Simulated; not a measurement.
## Na on Au(111): change of the work function

How does Na on the hcp site change the work function of Au(111) as the layer fills?

Program: an electronic-structure code. Level of theory: plane-wave DFT, RPBE, built-in PAW. Results are calculated unless marked as measured.

Report form: the programs' logs are mostly left out.

### 1. Set-up

The cell holds 4 atoms: 4 Au. Cell: a = 2.885 Å, b = 2.885 Å, c = 25.067 Å, α = 90.0°, β = 90.0°, γ = 60.0°. Vacuum lies along c.

### 2. The clean slab

The bare slab comes first, as the zero from which every change is counted. The two lowest layers are held at bulk places and the upper ones relax. The dipole correction removes the false field that a one-sided slab makes across the periodic vacuum, so each face gets a flat vacuum level of its own.

Contents of input.yaml:

```yaml
crystal:
  lattice:
    - [2.8849956672, 0.0, 0.0]
    - [1.4424978336, 2.4984795376, 0.0]
    - [0.0, 0.0, 25.0667672949]
  atoms:
    - { symbol: Au, position: [0.0, 0.0, 0.3590411118] }
    - { symbol: Au, position: [0.3333333333, 0.3333333333, 0.4530137039] }
    - { symbol: Au, position: [0.6666666667, 0.6666666667, 0.5469862961] }
    - { symbol: Au, position: [0.0, 0.0, 0.6409588882] }
kpoints:
  mp_grid: { grid: [12, 12, 1] }
hamiltonian:
  xc: rpbe
scf:
  occupations: { method: fermi_dirac, width: 0.1 }
  convergence: { dr2_threshold: 1.0e-08 }
efield:
  axis: 3
  dipole_correction: true
  ramp_position: 0.97
  ramp_width: 0.06
relax:
  f_tol: 0.02
  max_steps: 60
  constraints: [{ sites: [0, 1] }]
output:
  write_potential: true
  write_density: true
  volumetric_format: npy
```

Run with:

```bash
$ dft run input.yaml --threads 4 --pin off --max-ram 12288MiB --backend cpu --events-out ev --progress --plain --runs-dir out
```

The job ended after 14 s (4 threads of Arm Neoverse V1, shared host; peak memory 0.51 GiB).

Step by step:

```csv
step,energy less that of the first step (eV),largest force component (eV/Å)
1,0.0000,0.6381
2,-0.0703,0.2268
3,-0.0911,0.0520
4,-0.0920,0.0089
```

The run keeps the 6 symmetry operations that it works with, so distortions that break them were not tested.

The atoms that moved most (Å):

| atom | dx | dy | dz | length |
| --- | --- | --- | --- | --- |
| Au4 | 0.000 | 0.000 | 0.375 | 0.375 |
| Au3 | 0.000 | 0.000 | 0.147 | 0.147 |

Final coordinates:

```cif
data_structure
_symmetry_space_group_name_H-M 'P 1'
_symmetry_Int_Tables_number 1
_cell_length_a 2.8850
_cell_length_b 2.8850
_cell_length_c 25.0668
_cell_angle_alpha 90.000
_cell_angle_beta 90.000
_cell_angle_gamma 60.000
_cell_volume 180.68
loop_
_atom_site_label
_atom_site_type_symbol
_atom_site_fract_x
_atom_site_fract_y
_atom_site_fract_z
_atom_site_occupancy
Au1 Au 0.00000 0.00000 0.35904 1
Au2 Au 0.33333 0.33333 0.45301 1
Au3 Au 0.66667 0.66667 0.55283 1
Au4 Au 0.00000 0.00000 0.65591 1
```

This step gave:

```
energy at zero smearing        : -52653.3978 eV
work function, upper face      : 5.035 eV
work function, lower face      : 4.919 eV
dipole along the normal        : -0.004652 e·Å
step between the vacuum levels : 0.1168 eV
```

Running mean over 2.356 Å of the planar mean; the ramp of the sawtooth is left out. The electron's electrostatic potential energy less the Fermi level by z:

```
z (Å)  electron's electrostatic potential energy less the Fermi level (eV)
  3.5                                                                 4.92
  4.0                                                                 4.92
  4.5                                                                 4.92
  5.0                                                                 4.91
  5.5                                                                 4.90
  6.0                                                                 4.85
  6.5                                                                 4.66
  7.0                                                                 3.85
  7.5                                                                0.909
  8.0                                                                -3.59
  8.5                                                                -7.21
  9.0                                                                -8.40
  9.5                                                                -8.66
 10.0                                                                -8.75
 10.5                                                                -8.79
 11.0                                                                -8.81
 11.5                                                                -8.69
 12.0                                                                -8.04
 12.5                                                                -7.50
 13.0                                                                -7.69
 13.5                                                                -8.40
 14.0                                                                -8.48
 14.5                                                                -7.59
 15.0                                                                -6.65
 15.5                                                                -6.82
 16.0                                                                -7.85
 16.5                                                                -8.06
 17.0                                                                -6.73
 17.5                                                                -2.91
 18.0                                                                 1.52
 18.5                                                                 4.16
 19.0                                                                 4.83
 19.5                                                                 4.98
 20.0                                                                 5.02
 20.5                                                                 5.03
 21.0                                                                 5.03
 21.5                                                                 5.04
 22.0                                                                 5.04
```

The relaxation took 4 steps and lowered the energy by 0.092 eV; the largest force on the free atoms ends at 0.0089 eV/Å.

The work function of the upper face is 5.04 eV.

### 3. The covered slab, k-mesh 4×4×1, coverage 0.111 ML

System of this step: Na/Au(111). The cell holds 37 atoms: 36 Au and 1 Na. Cell: a = 8.655 Å, b = 8.655 Å, c = 28.140 Å, α = 90.0°, β = 90.0°, γ = 60.0°. Vacuum lies along c.

The clean slab as it ended is repeated in the plane and the adsorbate is set on one face; the cell's size fixes the coverage, and the k-mesh shrinks with it to keep the sampling density about even. Adsorbate and upper layers relax, since the dipole depends on the height.

Contents of input.yaml:

```yaml
crystal:
  lattice:
    - [8.6549870016, 0.0, 0.0]
    - [4.3274935008, 7.4954386128, 0.0]
    - [0.0, 0.0, 28.1399060113]
  atoms:
    - { symbol: Au, position: [0.0, 0.0, 0.3198304926] }
    - { symbol: Au, position: [0.1111111111, 0.1111111111, 0.4035404061] }
    - { symbol: Au, position: [0.2222222222, 0.2222222222, 0.4924601668] }
    - { symbol: Au, position: [0.0, 0.0, 0.5842806529] }
    - { symbol: Au, position: [0.0, 0.3333333333, 0.3198304926] }
    - { symbol: Au, position: [0.1111111111, 0.4444444444, 0.4035404061] }
    - { symbol: Au, position: [0.2222222222, 0.5555555556, 0.4924601668] }
    - { symbol: Au, position: [0.0, 0.3333333333, 0.5842806529] }
[... 25 atom lines left out ...]
    - { symbol: Au, position: [0.7777777778, 0.7777777778, 0.4035404061] }
    - { symbol: Au, position: [0.8888888889, 0.8888888889, 0.4924601668] }
    - { symbol: Au, position: [0.6666666667, 0.6666666667, 0.5842806529] }
    - { symbol: Na, position: [0.2222222222, 0.2222222222, 0.6801695074] }
kpoints:
  mp_grid: { grid: [4, 4, 1] }
hamiltonian:
  xc: rpbe
scf:
  occupations: { method: fermi_dirac, width: 0.1 }
  convergence: { dr2_threshold: 1.0e-08 }
efield:
  axis: 3
  dipole_correction: true
  ramp_position: 0.97
  ramp_width: 0.06
relax:
  f_tol: 0.02
  max_steps: 60
  constraints:
    - { sites: [0, 1, 4, 5, 8, 9, 12, 13, 16, 17, 20, 21, 24, 25, 28, 29, 32, 33] }
output:
  bader: true
  write_potential: true
  write_density: true
  volumetric_format: npy
```

It took 11 min on 4 threads; peak memory 8.5 GiB.

The steps of the relaxation:

| step | energy less that of the first step (eV) | largest force component (eV/Å) |
| --- | --- | --- |
| 1 | 0.0000 | 0.5885 |
| 2 | -0.0733 | 0.4059 |
| 3 | -0.1054 | 0.1221 |
| 4 | -0.1092 | 0.0204 |
| 5 | -0.1093 | 0.0018 |

Forces are held to the 6 operations that the run works with; a distortion that breaks them can't arise in this run.

The atoms that moved most (Å):

| atom | dx | dy | dz | length |
| --- | --- | --- | --- | --- |
| Na37 | 0.000 | 0.000 | -0.255 | 0.255 |
| Au4 | -0.001 | -0.001 | 0.110 | 0.110 |
| Au28 | 0.001 | -0.001 | 0.110 | 0.110 |
| Au12 | 0.000 | 0.002 | 0.110 | 0.110 |
| Au32 | 0.000 | -0.002 | 0.067 | 0.067 |
| Au24 | -0.002 | 0.001 | 0.067 | 0.067 |
| Au36 | 0.002 | 0.001 | 0.067 | 0.067 |
| Au35 | 0.000 | 0.000 | 0.040 | 0.040 |

Final coordinates:

```xyz
37
Lattice="8.6550 0.0000 0.0000 4.3275 7.4954 0.0000 0.0000 0.0000 28.1399" Properties=species:S:1:pos:R:3
Au    0.0000    0.0000    9.0000
Au    1.4425    0.8328   11.3556
Au    2.8850    1.6657   13.8479
Au   -0.0014   -0.0008   16.5513
Au    1.4425    2.4985    9.0000
Au    2.8850    3.3313   11.3556
Au    4.3261    4.1672   13.8726
Au    1.4265    2.5077   16.4597
Au    2.8850    4.9970    9.0000
Au    4.3275    5.8298   11.3556
Au    5.7666    6.6623   13.8726
Au    2.8850    4.9985   16.5513
Au    2.8850    0.0000    9.0000
Au    4.3275    0.8328   11.3556
Au    5.7720    1.6629   13.8726
Au    2.8850   -0.0185   16.4597
Au    4.3275    2.4985    9.0000
Au    5.7700    3.3313   11.3556
Au    7.2125    4.1641   13.8817
Au    4.3435    2.5077   16.4597
Au    5.7700    4.9970    9.0000
Au    7.2125    5.8298   11.3556
Au    8.6584    6.6623   13.8726
Au    5.7684    4.9979   16.5086
Au    5.7700    0.0000    9.0000
Au    7.2125    0.8328   11.3556
Au    8.6530    1.6629   13.8726
Au    5.7714   -0.0008   16.5513
Au    7.2125    2.4985    9.0000
Au    8.6550    3.3313   11.3556
Au   10.0989    4.1672   13.8726
Au    7.2125    2.4966   16.5086
Au    8.6550    4.9970    9.0000
Au   10.0975    5.8298   11.3556
Au   11.5400    6.6626   13.8974
Au    8.6566    4.9979   16.5086
Na    2.8850    1.6657   18.8848
```

This step gave:

| Item | Value |
| --- | --- |
| energy at zero smearing | -475370.6341 eV |
| work function, upper face | 2.816 eV |
| work function, lower face | 4.950 eV |
| dipole along the normal | 0.7649 e·Å |
| step between the vacuum levels | -2.134 eV |

Running mean over 2.356 Å of the planar mean; the ramp of the sawtooth is left out. Electron's electrostatic potential energy less the Fermi level against z:

```csv
z (Å),electron's electrostatic potential energy less the Fermi level (eV)
4,4.95
5,4.95
6,4.89
7,3.88
8,-3.56
9,-8.37
10,-8.72
11,-8.79
12,-7.95
13,-7.53
14,-8.41
15,-6.26
16,-7.60
17,-7.20
18,-0.129
19,2.68
20,2.61
21,2.80
22,2.81
23,2.82
24,2.82
25,2.82
```

The relaxation took 5 steps and lowered the energy by 0.11 eV; the largest force on the free atoms ends at 0.0018 eV/Å.

The covered face has 2.82 eV, -2.22 eV against the clean one; the bare back face has moved by +0.03 eV, a measure of how thin the slab is.

(Part 1 of 3 ends here.)

[Logs are printed without paths, hosts, clocks, repeated set-up lines and the standing remarks that a program may print on its own settings, such as how far it seeks lower states.]

[Hosts, paths, dates, database ids (printed as entryN), source tags and the programs' standing remarks are cut or masked in the printed files.]

[Maps of the electrostatic potential energy from the program leave out the sawtooth potential of an applied field or a dipole correction, so their vacuum need not be flat; planar profiles and work functions include it.]
